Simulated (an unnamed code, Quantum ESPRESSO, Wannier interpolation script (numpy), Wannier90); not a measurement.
# 1 ML Ni on Rh(111), fcc site, 1 substrate layers in the unnamed code and in Quantum ESPRESSO with Wannier90, part 2 of 2

The same cell of 1 ML Ni on Rh(111), fcc site, 1 substrate layers goes through two programs. Which numbers are robust?

unnamed code, and Quantum ESPRESSO with Wannier90; PBEsol, plane waves, spinors with spin–orbit coupling; Wannier interpolation.

So far. Step 4 (Berry-phase sums): On the meshes from coarse to fine the spin Hall component z:xy at 200 K reads 0.161, 0.313 and 0.229 (hbar/e) e²/h. The last step changes it by about 37 %, so the sum is not converged. Step 5 (Self-consistent run, Quantum ESPRESSO): The run ends ferromagnetic, in the typed pattern.

**8. Wannier90**

Level of this step: PBEsol plane-wave DFT on spinors with spin-orbit coupling, PseudoDojo norm-conserving fully relativistic potentials; Wannier functions (Wannier90).

The subspace is chosen for smoothness across the zone with the frozen states kept; with no localisation steps the functions are the projections of the trial orbitals on that subspace.

Input file w.win:

```
num_wann = 36
num_bands = 160
exclude_bands = 1-16
dis_win_max = 41.51
dis_froz_max = 4.28
dis_num_iter = 100
dis_conv_tol = 1e-7
dis_mix_ratio = 0.8
num_iter = 0
conv_tol = 1e-6
conv_window = 4
num_print_cycles = 50
guiding_centres = true
spinors = true
spn_formatted = true
write_u_matrices = true
begin projections
f=0.000000,0.000000,0.435722:s;p;d
f=0.666667,0.333333,0.564278:s;p;d
end projections
begin unit_cell_cart
ang
 2.68396500 0.00000000 0.00000000
 -1.34198300 2.32438200 0.00000000
 0.00000000 0.00000000 16.06528700
end unit_cell_cart
begin atoms_frac
Rh 0.00000000 0.00000000 0.43572200
Ni 0.66666700 0.33333300 0.56427800
end atoms_frac
mp_grid = 6 6 1
begin kpoints
 0.0000000000 0.0000000000 0.0000000000
 0.0000000000 0.1666666667 0.0000000000
 0.0000000000 0.3333333333 0.0000000000
 ... (the rest of the uniform mesh)
end kpoints
```

Run with:

```sh
$ OMP_NUM_THREADS=1 mpirun -n 2 wannier90.x w > wannier90.out
```

Output:

```text
[excerpt: banners, tables of k-points and intermediate centres left out]
                                    SYSTEM
                                    ------
                              Lattice Vectors (Ang)
                    a_1     2.683965   0.000000   0.000000
                    a_2    -1.341983   2.324382   0.000000
                    a_3     0.000000   0.000000  16.065287
                   Unit Cell Volume:     100.22426  (Ang^3)
                        Reciprocal-Space Vectors (Ang^-1)
                    b_1     2.341009   1.351582  -0.000000
[...]
 All done: wannier90 exiting
```

Wannier90's subspace iteration was stopped at its cap, which is common practice; the check of the interpolation is the first test of the model.

Read from the output:

* gauge-invariant spread: 25.98 Å²
* diagonal spread: 0.04818 Å²
* off-diagonal spread: 19.84 Å²
* total spread: 45.87 Å²

Interpolated by postw90 (geninterp) along a path through the zone, the model misses the run's bands near the Fermi energy by 11 meV r.m.s. (98 meV at most).

**9. Berry-phase sums**

The same sums are made on Wannier90's model.

A script takes Wannier90's subspace and gauge as they are, with no iterations of its own, and reads the exact spin matrices. Pairs of states closer than 0.02 eV are damped in the spin and orbital sums (the key broadening serves the optics alone). Meshes are rounded to multiples of the Wannier mesh, and the results are averaged over the point group, which imposes its zeros and equalities. The key l_leaves_out drops the listed p shells from the orbital operator. The cell holds 16.1 Å along the normal, vacuum included. Logs give S/cm of that cell; tables and results give the sheet's conductance, and components with a current or field along the normal have no meaning. The axis is that of the majority spin, which the programs print as a positive magnetization.

Input file berry.in:

```
seed = w
model = wannier90
reduce_mesh = true
fermi_energy = 1.28144
temperature = 200
threads = 2
electrons = 19
moments = 0.000 0.000 0.798  -0.000 0.000 0.950
meshes = 54 54 1  114 114 1  168 168 1
outer_window = -5.53 41.51
frozen_window = -5.53 4.28
l_leaves_out = 2 5  # p shells of the metals
broadening = 0.2
plane = -0.5 -0.5 -0.0  1 0 0  0 1 0
plane_points = 61
node_window = 0.2
node_mesh = 14
```

Run with:

```sh
$ python berry.py berry.in
```

Output:

```text
Wannier interpolation of Berry-phase quantities

 bands 160, functions 36, k-points 36 (6 6 1), neighbours 8
 states in the outer window: 124 to 158; frozen: 20 to 26
 subspace: Omega_I = 25.9789 A^2 [...]; least singular value of the projections 1.30e-01; [...]; share on the trial orbitals 0.9714
 total spread 45.8696 A^2
   n      centre (A)                     spread (A^2)
   1    0.0000    0.0000    7.0732     2.2974
   2    0.0000    0.0000    7.0694     2.3049
   3    0.0000    0.0000    6.6088     2.3980
   4    0.0000    0.0000    6.6727     2.2278
   5    0.0000    0.0003    6.9686     2.2949
   6    0.0000    0.0024    6.9651     2.3125
[...]
sums are averaged over 6 operations of the point group (3 with time reversal)
 Fermi level of the model for 19 electrons at 200 K: 1.2964 eV (+15 meV from the typed one)
 model ready after 9 s

 anomalous Hall conductivity at the Fermi level (S/cm)
   mesh            T = 0: yz          zx          xy    |  T: yz          zx          xy       seconds   points summed
   54   54    1          0.0         0.0       228.0  |         0.0         0.0       187.2       6.9      2916
  114  114    1          0.0         0.0       152.7  |         0.0         0.0       158.7       5.9      2520
  168  168    1          0.0         0.0       215.1  |         0.0         0.0       188.3      12.8      5220
 mesh 54 54 1: spin Hall z:xy x:yz y:zx      93.7       6.5      55.4; orbital     900.2    -287.5     710.8; Nernst   0.000   0.000  -1.396
 mesh 114 114 1: spin Hall z:xy x:yz y:zx     101.9       6.6      46.1; orbital     902.6    -286.4     715.4; Nernst   0.000   0.000  -1.453
 mesh 168 168 1: spin Hall z:xy x:yz y:zx      99.4       6.8      57.8; orbital     896.5    -287.4     708.6; Nernst   0.000   0.000  -1.496
 largest part removed by the averaging on the shifted mesh 54 54 1 (noise of model and mesh): ahc 3, shc 124, ohc 40

 at the Fermi level, T = 200 K: states below 19.000, density of states 3.822 /eV a cell
 anomalous Nernst conductivity yz zx xy (A/(m K)):     0.000     0.000    -1.496
 plasma energies xx yy zz (eV):    3.640    3.640    0.000
 spin moment of the model (muB):    0.000    0.000    1.700
 orbital moment about the atoms (muB):   0.0000   0.0000   0.1477
 spin Hall conductivity ((hbar/e) S/cm); rows current, columns field
   x       -54.5        0.0        0.0
             0.0       54.5        6.8
             0.0      -57.8        0.0
   y         0.0       54.5       -6.8
            54.5        0.0        0.0
            57.8        0.0        0.0
   z         0.0       99.4        0.0
           -99.4        0.0        0.0
             0.0        0.0        0.0
 orbital (atom-centred) Hall conductivity ((hbar/e) S/cm); rows current, columns field
   x      -267.9        0.0        0.0
             0.0      267.9     -287.4
             0.0     -708.6        0.0
   y         0.0      267.9      287.4
           267.9        0.0        0.0
           708.6        0.0        0.0
   z         0.0      896.5        0.0
          -896.5        0.0        0.0
             0.0        0.0        0.0
 Berry curvature dipole D_ab:   0.0000   0.0188   0.0000  -0.0188   0.0000   0.0000   0.0000   0.0000   0.0000

[...]
curvature map on 61 x 61 points: largest |Omega| x y z (A^2)       92.8       97.7      193.9

 touching points of neighbouring bands within 0.2 eV: 0 found (1 s; the search isn't exhaustive)
    k (fractional)              lower band  E-EF (eV)  Chern number

 done after 41 s
```

The job ended after 41 s (2 threads; peak memory 0.59 GiB).

The model follows the run's bands within 1.5 eV of the Fermi energy to 11 meV r.m.s. and 98 meV at worst, inside the 50 and 400 meV that were set as limits.

On the meshes from coarse to fine the Hall conductance at 200 K reads 0.776, 0.658 and 0.781 e²/h. The last step changes it by about 16 %, so the sum is not converged.

On the meshes from coarse to fine the spin Hall component z:xy at 200 K reads 0.389, 0.423 and 0.412 (hbar/e) e²/h. The last step changes it by about 3 %, so at the Fermi energy the sum has settled for this model.

**10. Side by side**

Potentials: norm-conserving in the unnamed code, norm-conserving in Quantum ESPRESSO (the same PseudoDojo files). Cutoffs 1070 and 1129.3 eV, self-consistent meshes 9×9×1 and 9×9×1, smearing 0.05 and 0.05 eV.

| quantity | unnamed code | Quantum ESPRESSO |
| --- | --- | --- |
| Hall conductivity, xy (e²/h) | 0.86 | 0.781 |
| spin Hall conductivity ((hbar/e) e²/h) | 0.229 | 0.412 |
| miss along the path near the Fermi energy, r.m.s. (eV) | 0.03302 | 0.0108 |

The runs together. Anomalous Hall conductivity against shift of the Fermi energy, zero at the neutral filling:

| shift of the Fermi energy (eV) | unnamed code (e²/h) | Quantum ESPRESSO (e²/h) |
| --- | --- | --- |
| -1.50 | -0.45 | -0.777 |
| -1.35 | 0.676 | 0.016 |
| -1.20 | -1.97 | -2.12 |
| -1.05 | 1.17 | 0.11 |
| -0.95 | -1.06 | -1.72 |
| -0.80 | -0.994 | -1.65 |
| -0.65 | -0.949 | -1.08 |
| -0.50 | -1.64 | -2.98 |
| -0.35 | -0.098 | -1.69 |
| -0.20 | -1.15 | -1.56 |
| -0.05 | 0.105 | 0.139 |
| 0.00 | 0.86 | 0.781 |
| 0.05 | 0.617 | 1.18 |
| 0.20 | 0.035 | 1.27 |
| 0.35 | 2.47 | 4.22 |
| 0.50 | 2.80 | 2.82 |
| 0.65 | 0.545 | 0.626 |
| 0.80 | -0.523 | -0.733 |
| 0.95 | -0.042 | -0.148 |
| 1.05 | 0.216 | 0.163 |
| 1.20 | 0.732 | 0.738 |
| 1.35 | 1.75 | 1.74 |
| 1.50 | 1.22 | 1.23 |

**11. Summary of results**

| Item | Value |
| --- | --- |
| Hall conductivity, xy, the unnamed code | 0.86 e²/h |
| Hall conductivity, xy, Quantum ESPRESSO | 0.781 e²/h |
| spin Hall conductivity, the unnamed code | 0.229 (hbar/e) e²/h |
| spin Hall conductivity, Quantum ESPRESSO | 0.412 (hbar/e) e²/h |

In words: The Hall conductivities, 0.86 and 0.781, differ by 9.2 % of the larger, which lies inside the last mesh step of the sums (0.12), so no difference between the programs is shown. The spin Hall conductivities, 0.229 and 0.412, differ by 44 % of the larger, more than the last mesh step of either sum. The cause can lie in the models or in the self-consistent states themselves; these runs don't tell which. In doubt for the unnamed code: the Hall value (not converged in the mesh; a trial orbital is missing at some k-point) and the spin Hall value (not converged in the mesh; on the coarsest mesh the averaging over the point group removed a part that isn't small against it; a trial orbital is missing at some k-point). A shift of the Fermi energy by ±0.1 eV moves the largest component of the unnamed-code model between -0.529 and 0.962 e²/h, so doping, disorder or another functional can change it much. In doubt for Quantum ESPRESSO: the Hall value (not converged in the mesh) and the spin Hall value (on the coarsest mesh the averaging over the point group removed a part that isn't small against it; on a common mesh the model from a second program gives 0.229 against 0.412 for one component). Over the scan the two curves (xy) lie furthest apart at a shift of 0.35 eV (2.47 against 4.22), which is 34 % of the larger curve's peak. Both models are summed by one script on like meshes, so this tests the states and the Wannier functions, not the sum. The spin operators differ too: projected for the unnamed code, exact for Quantum ESPRESSO. The self-consistent runs give net moments of 1.73 and 1.73 μB a cell. In the results only the spin Hall component with the spin along the moments is given; where spin–orbit splittings are small, it also hangs on the damping of close pairs (0.02 eV here). Only the intrinsic part is computed; wherever there are carriers, scattering adds side-jump and skew parts of either sign. The typed magnetic state was kept; it was not shown to be the lowest, and a real sample may order otherwise. The atoms were not relaxed.

[Logs and program files are shortened in this print: banners, set-up blocks, solver, clock and traceback lines can be left out without a mark of their own.]

[Logs are printed without paths, hosts, clocks, repeated set-up lines and the standing remarks that a program may print on its own settings, such as how far it seeks lower states.]

[Hosts, paths, dates, database ids (printed as entryN), source tags and the programs' standing remarks are cut or masked in the printed files.]

[Where a cell is said to come from a database of computed structures, the database is the Materials Project.]

[Lattice constants of own cells that a recipe calls measured were typed without a cited source.]

[This study's Quantum ESPRESSO runs used version 7.5.]
